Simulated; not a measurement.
## Structural relaxation of random alloy of the hcp Ru-Mo line, x = 0.1875 (64 atoms)

How does random alloy of the hcp Ru-Mo line, x = 0.1875 (64 atoms) relax, and what do bonds, charges and levels look like afterwards?

Program: an electronic-structure code. Level of theory: Kohn-Sham DFT, PBE, PAW (set soft_2), plane waves. Results are calculated unless marked as measured.

## Step 1: The structure

The cell holds 64 atoms: 52 Ru and 12 Mo. Cell: a = 10.916 Å, b = 10.916 Å, c = 8.680 Å, α = 90.0°, β = 90.0°, γ = 120.0°. It derives from Ru (hcp Ru-Mo) and Mo, repeated 4×4×2. Hcp Ru-Mo: 64 atoms, 12 of 64 Ru sites given to Mo at random, cell and internal coordinates interpolated linearly between the end members (Vegard's rule); not relaxed, displaced by a Gaussian of 0.02 Å. Lattice constants are starting values near those of PBE.

Before any run, some limits are plain. The host structure and its lattice constant were typed by rule, without a check against the phase diagram.

## Step 2: Single point at the start

The forces at the start show how far the geometry lies from a minimum of this functional.

Contents of input.yaml:

```yaml
crystal:
  lattice:
    - [10.9164, 0.0, 0.0]
    - [-5.4582, 9.45388, 0.0]
    - [0.0, 0.0, 8.68032]
  atoms:
    - { symbol: Ru, position: [0.00233, 0.99871, 0.99878] }
    - { symbol: Mo, position: [0.08228, 0.1685, 0.2447] }
    - { symbol: Mo, position: [0.00239, 0.99839, 0.50074] }
    - { symbol: Ru, position: [0.08442, 0.16976, 0.74525] }
    - { symbol: Ru, position: [0.999, 0.24919, 0.00261] }
    - { symbol: Mo, position: [0.08114, 0.4163, 0.24798] }
    - { symbol: Ru, position: [0.00069, 0.25123, 0.49746] }
    - { symbol: Ru, position: [0.08638, 0.41857, 0.75116] }
    - { symbol: Ru, position: [0.00093, 0.49855, 0.99972] }
    - { symbol: Ru, position: [0.08134, 0.6661, 0.25122] }
    - { symbol: Mo, position: [0.99831, 0.49916, 0.49842] }
    - { symbol: Ru, position: [0.08107, 0.66525, 0.74997] }
    - { symbol: Mo, position: [0.9982, 0.7505, 0.00382] }
    - { symbol: Ru, position: [0.08449, 0.91626, 0.24795] }
    - { symbol: Mo, position: [0.00042, 0.75358, 0.50012] }
    - { symbol: Ru, position: [0.08237, 0.91707, 0.75484] }
    - { symbol: Ru, position: [0.25087, 0.00131, 0.00069] }
    - { symbol: Ru, position: [0.33148, 0.16425, 0.2492] }
    - { symbol: Ru, position: [0.25024, 0.00124, 0.50193] }
    - { symbol: Ru, position: [0.33534, 0.16727, 0.75204] }
    - { symbol: Ru, position: [0.24994, 0.25265, 0.00118] }
    - { symbol: Ru, position: [0.3333, 0.4177, 0.24983] }
    - { symbol: Ru, position: [0.25368, 0.25322, 0.50504] }
    - { symbol: Mo, position: [0.32925, 0.41361, 0.74884] }
    - { symbol: Ru, position: [0.25122, 0.50185, 0.00073] }
    - { symbol: Ru, position: [0.3293, 0.66602, 0.25191] }
    - { symbol: Mo, position: [0.25123, 0.50161, 0.49949] }
    - { symbol: Ru, position: [0.33316, 0.66706, 0.75094] }
    - { symbol: Ru, position: [0.25049, 0.75025, 0.99845] }
    - { symbol: Ru, position: [0.33415, 0.91692, 0.2526] }
    - { symbol: Mo, position: [0.25239, 0.75039, 0.49914] }
    - { symbol: Mo, position: [0.33261, 0.91756, 0.75018] }
    - { symbol: Ru, position: [0.49942, 9.0e-05, 0.99857] }
    - { symbol: Ru, position: [0.58414, 0.16572, 0.25282] }
    - { symbol: Ru, position: [0.50137, 0.00126, 0.49748] }
    - { symbol: Ru, position: [0.58443, 0.16823, 0.7478] }
    - { symbol: Ru, position: [0.49955, 0.25007, 0.99684] }
    - { symbol: Ru, position: [0.58481, 0.41846, 0.24802] }
    - { symbol: Ru, position: [0.49925, 0.24722, 0.49991] }
    - { symbol: Ru, position: [0.58156, 0.41904, 0.75094] }
    - { symbol: Ru, position: [0.49913, 0.49836, 0.00293] }
    - { symbol: Ru, position: [0.58497, 0.66274, 0.25285] }
    - { symbol: Ru, position: [0.50334, 0.50072, 0.49724] }
    - { symbol: Mo, position: [0.58472, 0.66628, 0.74861] }
    - { symbol: Ru, position: [0.49833, 0.75116, 0.00183] }
    - { symbol: Ru, position: [0.58274, 0.91777, 0.24736] }
    - { symbol: Ru, position: [0.50152, 0.7501, 0.49957] }
    - { symbol: Ru, position: [0.58407, 0.9185, 0.75173] }
    - { symbol: Ru, position: [0.75112, 0.00029, 0.00018] }
    - { symbol: Ru, position: [0.83471, 0.16716, 0.25157] }
    - { symbol: Ru, position: [0.74686, 0.99485, 0.50239] }
    - { symbol: Ru, position: [0.83781, 0.1676, 0.74977] }
    - { symbol: Ru, position: [0.74962, 0.24975, 4.0e-05] }
    - { symbol: Ru, position: [0.83073, 0.41557, 0.2477] }
    - { symbol: Ru, position: [0.75014, 0.24937, 0.50114] }
    - { symbol: Ru, position: [0.83406, 0.41875, 0.75049] }
    - { symbol: Ru, position: [0.75201, 0.49599, 0.99851] }
    - { symbol: Mo, position: [0.83766, 0.67202, 0.24943] }
    - { symbol: Ru, position: [0.74984, 0.49952, 0.50307] }
    - { symbol: Ru, position: [0.83353, 0.66811, 0.74926] }
    - { symbol: Ru, position: [0.748, 0.75066, 0.00116] }
    - { symbol: Ru, position: [0.83559, 0.91643, 0.24858] }
    - { symbol: Ru, position: [0.75129, 0.75051, 0.50065] }
    - { symbol: Ru, position: [0.83443, 0.91912, 0.75085] }
kpoints:
  mp_grid: { grid: [2, 2, 2] }
hamiltonian:
  xc: pbe
scf:
  occupations: { method: fermi_dirac, width: 0.1 }
output:
  forces: true
```

Started as:

```
$ dft run input.yaml --threads 6 --pin off --max-ram 102400MiB --backend cuda --events-out ev --progress --plain --runs-dir out
```

Numbers of over 12 decimals in the logs are rounded to 6 here.

The log of the run:

```text
Engine: dft, x86_64-unknown-linux-gnu
Pseudopotentials: kind: paw
Pseudopotential: Ru, paw, valence charge 16, recommended cutoff 420 eV (normal), Ru.paw
Pseudopotential: Mo, paw, valence charge 14, recommended cutoff 420 eV (normal), Mo.paw
[... 5 lines on functional and potentials left out ...]
concurrent solve slots: 4 of 6 are kept, ahead of what memory takes: no pass of the eigensolver takes more rounds on 4
device memory: the entry about to start is reckoned to put 14.7 GiB on a device that reports 78.6 GiB free
GPU FFT provider: cuFFT
GPU libraries: cuBLAS 13.8.2, cuFFT 12.4.0, cuSOLVER 12.3.4
Crystal: 64 atoms, lattice volume = 895.829 Å³
Basis set: ecut = 420 eV, 17561 PW (Γ), exchange–correlation on 150×150×120 points (8 copies of the dense FFT grid, shifted against one another)
Bands: 600, of which v1, the nominal top of the filled ones, is band 500 counted from 1 (499 counted from 0)
Symmetry: 1 space group operations
Space group: P1 (ITA 1), of the structure as read, at distance tolerance 9.6e-5 Å
k-points: 8
[... 5 lines on functional and potentials left out ...]
Initial density: superposition of atomic densities (neutral atoms: chi_scale 0, normalization atom), corrected by the library's trained network
Initial wavefunctions: pseudopotential atomic-orbital guess
GPU buffer pool allocated for 337500 grid points (all kernels)
GPU transforms: local potential and band sums: pruned to the plane-wave sphere, on 75×75×60
Functional: x = pbe(κ = 0.804, μ = 0.219515), c = pbe(β = 0.066725)
SCF iter   1: F=—  HF=-365164.062654 eV  |F-HF|=—  |Δ(HF+E_count)|=         —  Δρ=9.44e-3  dr2=1.41e0  ethr=1.77e-3  ⟨swp⟩=5.0  Hψ=14739  notcnv=0  defer=2
preconditioner: auto → Kerker (q_TF=auto, 2.779 Å⁻¹)  [metal: Δε(μ)=0.004 eV  Ē_g=4.589 eV  σ=0.100 eV  W_gap=0.01  n_scr=306 (ndim 8)  ℏωp=27.4 eV  f_vac=0.000  D(μ)=66.02/eV (n_scr^D=730)]
SCF iter   2: F=—  HF=-365164.071985 eV  |F-HF|=—  |Δ(HF+E_count)|=   9.33e-3  Δρ=5.15e-3  dr2=4.54e-1  ethr=1.41e-4  ⟨swp⟩=1.0  Hψ=5520  notcnv=0  defer=2
SCF iter   3: F=—  HF=-365164.075523 eV  |F-HF|=—  |Δ(HF+E_count)|=   3.54e-3  Δρ=5.89e-4  dr2=8.00e-3  ethr=4.54e-5  ⟨swp⟩=1.0  Hψ=4783  notcnv=0  defer=2
SCF iter   4: F=—  HF=-365164.077174 eV  |F-HF|=—  |Δ(HF+E_count)|=   1.65e-3  Δρ=1.33e-4  dr2=6.00e-4  ethr=8.00e-7  ⟨swp⟩=2.9  Hψ=8852  notcnv=0  defer=2
SCF iter   5: F=—  HF=-365164.072856 eV  |F-HF|=—  |Δ(HF+E_count)|=   4.32e-3  Δρ=4.94e-5  dr2=6.84e-5  ethr=6.00e-8  ⟨swp⟩=1.0  Hψ=4783  notcnv=0  defer=2
SCF iter   6: F=—  HF=-365164.075027 eV  |F-HF|=—  |Δ(HF+E_count)|=   2.17e-3  Δρ=1.47e-5  dr2=5.36e-6  ethr=6.84e-9  ⟨swp⟩=2.6  Hψ=7982  notcnv=0  defer=2
SCF iter   7: F=—  HF=-365164.075027 eV  |F-HF|=—  |Δ(HF+E_count)|=   5.05e-8  Δρ=4.90e-6  dr2=3.88e-7  ethr=5.36e-10  ⟨swp⟩=1.1  Hψ=5289  notcnv=0  defer=2
SCF iter   8: F=-365164.075027 eV  HF=-365164.075027 eV  |F-HF|=4.89e-9  |Δ(HF+E_count)|=   2.41e-8  Δρ=8.12e-7  dr2=8.38e-9  ethr=1.00e-11  ⟨swp⟩=3.0  Hψ=12917  notcnv=0
SCF 1 converged in 8 iterations: F = -365164.075027 eV  dr2 = 8.38e-9
  greatest PAW one-centre occupation: 0.998 electrons in one spin orbital (limit 2), on the Mo atom at site 14 (counted from 0), in its partial waves of l = 0
SCF converged after 8 iterations
Free energy (F): -365164.075027 eV
Harris-Foulkes:  -365164.075027 eV  (|F-HF|=4.89e-9)
Internal energy: -365161.939893 eV  (E = F + TS)
E sigma→0 (E₀):  -365163.007460 eV
Entropy (-TS):   -2.135134 eV (-33.361 meV/atom)
Fermi energy:    22.770940 eV
--- Per-component energies (eV) ---
  E_band       = -3561.685388
  E_kinetic    = 32057.324530
  E_local      = -76195.098347  (includes V_loc(G=0)·N_el)
  E_nonlocal   = 19553.743777
  E_hartree    = 24741.055721
  E_xc         = -12120.566795
  E_vxc        = -15201.708660  (∫ρ·V_xc dr)
  E_paw        = -218375.517354  (= ΣΔE_a)
  E_vpaw       = -13258.049462  (= ΣTr[D̂ρ^β])
  E_aug_tail   = -0.009128  (compensation charges beyond the density's cutoff)
  E_ewald      = -134822.872296
  E_smearing   = -2.135134  (= −TS)
  E_closure    = -0.000000  (closes the sum)
  Σ components = -365164.075027   (vs F -365164.075027, Δ=0.00e0)
--- Forces (eV/Å), atoms counted from 1 ---
  atom   1  Ru    -0.70675886     0.31376391    -0.06514950
  atom   2  Mo     0.66748629    -0.38902721     0.01485565
  atom   3  Mo    -0.59773588     0.44134142     0.36652652
  atom   4  Ru     0.02770461    -0.35656734     0.66544119
  atom   5  Ru    -0.06149442    -0.00924861    -0.39646681
  atom   6  Mo     0.00865529     0.54457813    -0.87544818
  atom   7  Ru    -0.18362569    -0.41669364     0.64845996
  atom   8  Ru    -0.58050805    -0.25428714     0.17546072
  atom   9  Ru    -0.42244648    -0.06357289    -0.09490784
  atom  10  Ru     0.68427657     0.02895431    -0.49463185
  atom  11  Mo    -0.71426818    -0.48950442     0.67052724
  atom  12  Ru     0.16829680     0.07299134     0.30550738
  atom  13  Mo     0.48076267    -0.07029209    -0.96455594
  atom  14  Ru     0.13776478     0.64538373     0.11569654
[...]
atom  63  Ru    -0.25693688    -0.06741683    -0.19986963
  atom  64  Ru    -0.00699341    -0.18540535     0.07894387
  max |Σ_I F_I| component: 5.05e-6 eV/Å
```

Elapsed: 3.4 s, on 1 × NVIDIA H100 80GB HBM3 with 6 threads of AMD EPYC 7R13 (Zen 3), shared host; peak memory 1.3 GiB; 5.9 s of CPU time.

Reading the cycles: dr2 is the Hartree energy of the density residual (eV), the measure of convergence; HF is the Harris–Foulkes estimate of the energy, which meets the free energy F at convergence.

That memory is the host's; the program planned up to 14.7 GiB on the GPU.

Read from the output:

- free energy: -365164.0750 eV
- free energy per atom: -5705.6887 eV/atom
- SCF cycles: 8
- r.m.s. force component: 0.3456 eV/Å
- longest force: 1.305 eV/Å
- Fermi energy: 22.77 eV

The r.m.s. force component of 0.35 eV/Å sets the starting point.

Length of the force by element:

| element | coordination | atoms | mean length of the force (eV/Å) | spread | least | most |
| --- | --- | --- | --- | --- | --- | --- |
| Mo | all | 12 | 0.870 | 0.205 | 0.576 | 1.31 |
| Ru | all | 52 | 0.455 | 0.222 | 0.078 | 1.05 |

## Step 3: Cell and atoms relaxed

The cell is relaxed with the atoms, since the starting lattice needn't suit this functional.

Changes to input.yaml since step 2:

```diff
@@ -15 +15,5 @@
   forces: true
+relax:
+  f_tol: 0.04
+  max_steps: 150
+  cell: {}
```

The log of the run:

```text
[...]
GPU FFT provider: cuFFT
GPU libraries: cuBLAS 13.8.2, cuFFT 12.4.0, cuSOLVER 12.3.4
Crystal: 64 atoms, lattice volume = 895.829 Å³
Basis set: ecut = 420 eV, 17561 PW (Γ), exchange–correlation on 150×150×120 points (8 copies of the dense FFT grid, shifted against one another)
Bands: 600, of which v1, the nominal top of the filled ones, is band 500 counted from 1 (499 counted from 0)
Symmetry: 1 space group operations
[...]
k-points: 8
[...]
GPU buffer pool allocated for 337500 grid points (all kernels)
[...]
SCF iter   1: F=—  HF=-365164.062655 eV  |F-HF|=—  |Δ(HF+E_count)|=         —  Δρ=9.44e-3  dr2=1.41e0  ethr=1.77e-3  ⟨swp⟩=5.0  Hψ=14739  notcnv=0  defer=2
[...]
SCF iter   8: F=-365164.075027 eV  HF=-365164.075027 eV  |F-HF|=5.12e-9  |Δ(HF+E_count)|=   2.29e-8  Δρ=7.99e-7  dr2=8.56e-9  ethr=1.00e-11  ⟨swp⟩=3.0  Hψ=12918  notcnv=0
SCF 1 converged in 8 iterations: F = -365164.075027 eV  dr2 = 8.56e-9
[...]
relax step   1: F+E_penalty+E_count = -365164.07502720 eV  Δ(F+E_penalty+E_count) = +0.000e0 eV  max|allowed force component| = 1.041e0 eV/Å  Δτ_max = 0.0000 Å  P = +3.593 GPa  Ω = 895.829 Å³  (8 SCF iters, dr2 threshold 1.00e-7 eV, accepted)
[...]
relax step   2: F+E_penalty+E_count = -365164.64688417 eV  Δ(F+E_penalty+E_count) = -5.719e-1 eV  max|allowed force component| = 4.553e-1 eV/Å  Δτ_max = 0.1081 Å  P = -4.235 GPa  Ω = 920.319 Å³  energy of the carried Pulay correction = -9.826e-3 eV  (7 SCF iters, dr2 threshold 6.40e-6 eV, accepted)
[...]
relax step   3: F+E_penalty+E_count = -365165.03481679 eV  Δ(F+E_penalty+E_count) = -3.879e-1 eV  max|allowed force component| = 1.456e-1 eV/Å  Δτ_max = 0.0362 Å  P = -0.635 GPa  Ω = 907.913 Å³  energy of the carried Pulay correction = -4.882e-3 eV  (6 SCF iters, dr2 threshold 6.40e-6 eV, accepted)
[...]
relax step   4: F+E_penalty+E_count = -365165.05697423 eV  Δ(F+E_penalty+E_count) = -2.216e-2 eV  max|allowed force component| = 8.296e-2 eV/Å  Δτ_max = 0.0242 Å  P = +0.107 GPa  Ω = 905.744 Å³  energy of the carried Pulay correction = -4.011e-3 eV  (6 SCF iters, dr2 threshold 1.55e-6 eV, accepted)
[...]
relax step   5: F+E_penalty+E_count = -365165.06213877 eV  Δ(F+E_penalty+E_count) = -5.165e-3 eV  max|allowed force component| = 1.451e-2 eV/Å  Δτ_max = 0.0091 Å  P = +0.013 GPa  Ω = 905.951 Å³  energy of the carried Pulay correction = -4.094e-3 eV  (6 SCF iters, dr2 threshold 4.30e-7 eV, accepted)
[...]
relax step   6: F+E_penalty+E_count = -365165.06550071 eV  Δ(F+E_penalty+E_count) = -3.362e-3 eV  max|allowed force component| = 1.450e-2 eV/Å  Δτ_max = 0.0000 Å  P = +0.009 GPa  Ω = 905.951 Å³  stress off target by 3.16e-2 GPa  SCF on the basis re-selected at this cell (its energy is not comparable with the rows above)  (8 SCF iters)
basis re-selected at this cell: Δ(F+E_penalty+E_count) = -3.362e-3 eV, ΔP = -0.004 GPa vs the last step (what re-selecting the basis moved, of the pressure what is left beyond the Pulay correction that the steps carried, after the strain that the cell walked since its last selection, [...]
SCF converged after 8 iterations
Free energy (F): -365165.065501 eV
[...]
Internal energy: -365162.977140 eV  (E = F + TS)
E sigma→0 (E₀):  -365164.021320 eV
Entropy (-TS):   -2.088361 eV (-32.631 meV/atom)
Fermi energy:    22.471120 eV
[...]
--- Forces (eV/Å), atoms counted from 1 ---
  atom   1  Ru    -0.00429912     0.00457243    -0.00381765
  atom   2  Mo    -0.00474719     0.00332333    -0.00002795
  atom   3  Mo    -0.00055635     0.00449116    -0.00490904
  atom   4  Ru     0.00368336    -0.00137657    -0.00162323
  atom   5  Ru     0.00938298    -0.00180678     0.01020987
  atom   6  Mo    -0.00603563    -0.00497126    -0.00388267
  atom   7  Ru     0.00805517    -0.00085270    -0.00358353
  atom   8  Ru     0.00187810     0.00304445    -0.00076584
  atom   9  Ru    -0.00431429     0.00528592    -0.00344306
  atom  10  Ru    -0.00553788     0.00296269     0.00729331
  atom  11  Mo    -0.00459975     0.00202973     0.00314490
  atom  12  Ru     0.00160830    -0.00377547     0.00245898
  atom  13  Mo    -0.00119187    -0.00390166    -0.00028263
  atom  14  Ru    -0.00547680     0.00141746     0.00087850
[...]
atom  63  Ru     0.00174228    -0.00153756     0.00423949
  atom  64  Ru     0.00084542     0.00466732     0.00293663
  max |Σ_I F_I| component: 1.66e-8 eV/Å
--- Stress (GPa, compression-positive) ---
       -0.001486      -0.001132      -0.004257
       -0.001132      -0.002651      -0.001668
       -0.004257      -0.001668       0.031002
  P = ⅓ Tr σ = 0.0090 GPa (0.090 kbar)
--- Band table (eV; the first three rows and the last of 8) ---
[...]
--- Relaxed structure (5 steps of the walk, 5 accepted, 1 SCFs on fresh bases) ---
  F+E_penalty+E_count = -365165.06550071 eV   max|allowed force component| = 1.450e-2 eV/Å   (the final SCF, on the basis selected at the relaxed cell)
  cell:  # Å, volume = 905.9506 Å³
    - [10.996062, 0.00383514, -0.00490388]
    - [-5.494710, 9.514447, -0.000495354]
    - [-0.00389939, -0.00270613, 8.657579]
  atoms:
    - { symbol: Ru, position: [-0.00218911, 1.000208, 0.999432] }
    - { symbol: Mo, position: [0.085606, 0.167038, 0.246296] }
    - { symbol: Mo, position: [-0.00254862, 1.001078, 0.504378] }
    - { symbol: Ru, position: [0.084081, 0.168027, 0.752680] }
[...]
- { symbol: Ru, position: [0.832516, 0.917541, 0.750467] }
```

Elapsed: 12 s, on 1 × NVIDIA H100 80GB HBM3 with 6 threads; peak memory 1.4 GiB.

That memory is the host's; the program planned up to 14.8 GiB on the GPU.

The program notes that the band table was not solved further than the SCF left it.

Step by step:

| step | energy less that of the first step (eV) | largest force component (eV/Å) | pressure (GPa) | volume (Å³) |
| --- | --- | --- | --- | --- |
| 1 | 0.0000 | 1.0410 | 3.59 | 895.83 |
| 2 | -0.5719 | 0.4553 | -4.24 | 920.32 |
| 3 | -0.9598 | 0.1456 | -0.63 | 907.91 |
| 4 | -0.9819 | 0.0830 | 0.11 | 905.74 |
| 5 | -0.9871 | 0.0145 | 0.01 | 905.95 |
| 6* | -0.9905 | 0.0145 | 0.01 | 905.95 |

Relaxation steps marked * repeat the geometry before them on a plane-wave basis chosen anew for their cell, so energy and pressure can jump there.

| cell as run | before | after | change |
| --- | --- | --- | --- |
| a (Å) | 10.916 | 10.996 | +0.7 % |
| b (Å) | 10.916 | 10.987 | +0.6 % |
| c (Å) | 8.680 | 8.658 | -0.3 % |
| β (°) | 90.00 | 90.05 | +0.1 % |
| γ (°) | 120.00 | 119.99 | -0.0 % |
| volume (Å³/atom) | 14.00 | 14.16 | +1.1 % |

The atoms that moved most (Å, as changes of fractional coordinates times the final cell):

| atom | dx | dy | dz | length |
| --- | --- | --- | --- | --- |
| Mo13 | 0.037 | 0.012 | -0.075 | 0.084 |
| Ru42 | -0.059 | 0.051 | -0.028 | 0.083 |
| Mo58 | -0.041 | -0.071 | -0.011 | 0.083 |
| Mo11 | -0.047 | -0.039 | 0.054 | 0.081 |
| Mo3 | -0.069 | 0.026 | 0.032 | 0.080 |
| Ru26 | 0.065 | 0.015 | -0.028 | 0.073 |
| Mo27 | 0.044 | -0.053 | 0.013 | 0.070 |
| Mo24 | 0.041 | -0.007 | 0.054 | 0.068 |

The relaxation changed the energy by -15.5 meV/atom, and atoms moved by 0.047 Å r.m.s., 0.084 Å at most.

## Step 4: Distances and neighbours after relaxation

Bonds before and after, by the cutoffs listed below:

| pair | bonds before | bonds after | mean before (Å) | mean after (Å) | spread before (Å) | spread after (Å) |
| --- | --- | --- | --- | --- | --- | --- |
| Ru-Ru | 255 | 255 | 2.705 | 2.711 | 0.034 | 0.037 |
| Ru-Mo | 114 | 114 | 2.705 | 2.719 | 0.036 | 0.047 |
| Mo-Mo | 15 | 15 | 2.712 | 2.779 | 0.045 | 0.047 |

Density 11.7 g/cm³, 14.16 Å³ an atom.

Pair distribution functions g(r), in bins of 0.2 Å:

| r (Å) | total | Ru-Ru | Ru-Mo | Mo-Mo |
| --- | --- | --- | --- | --- |
| 2.60 | 3.90 | 4.32 | 3.35 | 0.70 |
| 2.80 | 5.27 | 4.93 | 5.57 | 9.04 |
| 3.00 | 0.00 | 0.00 | 0.00 | 0.00 |
| 3.20 | 0.00 | 0.00 | 0.00 | 0.00 |
| 3.40 | 0.00 | 0.00 | 0.00 | 0.00 |
| 3.60 | 0.00 | 0.00 | 0.00 | 0.00 |
| 3.80 | 2.20 | 2.28 | 2.00 | 2.39 |
| 4.00 | 0.09 | 0.02 | 0.26 | 0.00 |
| 4.20 | 0.11 | 0.04 | 0.22 | 0.28 |
| 4.40 | 0.50 | 0.56 | 0.40 | 0.26 |
| 4.60 | 0.71 | 0.58 | 0.95 | 1.15 |
| 4.80 | 3.80 | 3.97 | 3.43 | 3.97 |
| 5.00 | 0.35 | 0.20 | 0.63 | 0.78 |
| 5.20 | 2.22 | 2.36 | 2.00 | 1.50 |
| 5.40 | 0.61 | 0.59 | 0.68 | 0.34 |
| 5.60 | 0.51 | 0.50 | 0.55 | 0.33 |
| 5.80 | 0.00 | 0.00 | 0.00 | 0.00 |
| 6.00 | 0.52 | 0.48 | 0.65 | 0.27 |
| 6.20 | 1.28 | 1.27 | 1.39 | 0.53 |
| 6.40 | 1.60 | 1.62 | 1.60 | 1.33 |
| 6.60 | 0.91 | 0.94 | 0.84 | 1.14 |
| 6.80 | 0.62 | 0.57 | 0.77 | 0.44 |
| 7.00 | 1.39 | 1.33 | 1.60 | 0.41 |
| 7.20 | 3.04 | 3.13 | 2.82 | 3.06 |
| 7.40 | 0.18 | 0.09 | 0.34 | 0.37 |
| 7.60 | 0.11 | 0.04 | 0.23 | 0.51 |
| 7.80 | 1.02 | 1.11 | 0.84 | 0.92 |

Neighbours by pair of elements; one cutoff, the widest of the pairs' first minima of g(r), serves all pairs of this metal:

| pair A-B | cutoff (Å) | bonds | mean length (Å) | spread (Å) | shortest (Å) | B about A | A about B |
| --- | --- | --- | --- | --- | --- | --- | --- |
| Ru-Ru | 3.18 | 255 | 2.71 | 0.037 | 2.66 | 9.81 | 9.81 |
| Ru-Mo | 3.18 | 114 | 2.72 | 0.047 | 2.62 | 2.19 | 9.5 |
| Mo-Mo | 3.18 | 15 | 2.78 | 0.047 | 2.69 | 2.5 | 2.5 |

How many atoms have how many bonded neighbours:

| element | mean | 12 |
| --- | --- | --- |
| Mo | 12 | 12 |
| Ru | 12 | 52 |

First main peaks of g(r), for some of the pairs, lie near 2.71 Å (Ru-Ru), 2.72 Å (Ru-Mo) and 2.78 Å (Mo-Mo). With the cutoffs above, all Mo atoms have 12 and all Ru atoms have 12 bonded neighbours.

(Continued in part 2 of 3.)

[Logs are printed without paths, hosts, clocks, repeated set-up lines and the standing remarks that a program may print on its own settings, such as how far it seeks lower states.]

[Hosts, paths, dates, database ids (printed as entryN), source tags and the programs' standing remarks are cut or masked in the printed files.]
